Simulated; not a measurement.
Some values are withheld and marked by numbers in brackets.

## Al11Ga5 (Ga on 31 % of the Al sites, one arrangement): core-level shifts

Symmetry: C2, No. 5, monoclinic system. The conventional cell has a = 8.281 Å, b = 11.711 Å, c = 7.171 Å, α = 90.00°, β = 125.26°, γ = 90.00°. Nearest to Ga lie 9 Al at 2.90 to 2.95 Å and 3 Ga at 2.94 to 2.98 Å. Nearest to Ga lie 8 Al at 2.92 to 2.95 Å and 4 Ga at 2.94 Å. Nearest to Al lie 8 Al at 2.91 to 2.94 Å and 4 Ga at 2.91 to 2.94 Å. Nearest to Al lie 8 Al at 2.91 to 2.93 Å and 4 Ga at 2.91 to 2.92 Å. Ga has 8 Al at 2.90 to 2.96 Å and 4 Ga at 2.94 to 2.98 Å nearest. Nearest to Al lie 9 Al at 2.91 to 2.93 Å and 3 Ga at 2.92 to 2.95 Å. It derives from Al. Farther neighbours are not listed.

```yaml
method: DFT, PBEsol, plane-wave PAW, default files, scalar-relativistic
program: unnamed code
settings_of_one_run: cutoff 420 eV, 6×6×6 k-mesh, Fermi-Dirac occupations, smearing width 0.08 eV, photon energies (21.2, 60, 250, 1486.7, 5950) eV, gaussian fwhm 0.45 eV, lorentzian fwhm at zero 0.2 eV, lorentzian slope 0.03 eV per eV, sample temperature 300 K, light unpolarised, analyser angle 90 deg from the beam (unpolarised) or the polarisation (linear), emission gaussian fwhm 0.2 eV, DOS method Gaussian, paw, PAW set soft 2
cost: 3 runs, 10 min in all on 4 threads of Arm Neoverse V1, shared host (the runs of this entry)
notes: At 1486.7 eV the valence spectrum has its highest listed peaks within 13 eV at 0.8 eV (mixed, Al 3s leading), 2.9 eV (mixed, Al 3s leading), 4.4 eV (mixed, Al 3s leading), 5.5 eV (mixed, Ga 4s leading) and 6.5 eV (mixed, Ga 4s leading), and the deeper Ga 3d line at 14.8 eV is higher still (without the spin–orbit splitting that a measurement shows).
spread_of_the_ga_level_over_the_listed_sites: [1]
spread_of_the_al_level_over_the_listed_sites: 0.03 eV
strongest_listed_peak_within_13_ev_of_the_zero_at_1486p7_ev: 0.8 eV binding, led by Al 3s
strongest_listed_peak_within_13_ev_of_the_zero_at_21p2_ev: 0.8 eV binding, mostly Ga 4p
```

**Question.** What are the withheld values?

[1] spread of the Ga level over the listed sites (Al11Ga5): 0.01 eV. Over the listed sites the core levels spread as follows: Ga 0.01 eV and Al 0.03 eV.

[Logs are printed without paths, hosts, clocks, repeated set-up lines and the standing remarks that a program may print on its own settings, such as how far it seeks lower states.]

[Hosts, paths, dates, database ids (printed as entryN), source tags and the programs' standing remarks are cut or masked in the printed files.]

[Maps of the electrostatic potential energy from the program leave out the sawtooth potential of an applied field or a dipole correction, so their vacuum need not be flat; work functions include it.]
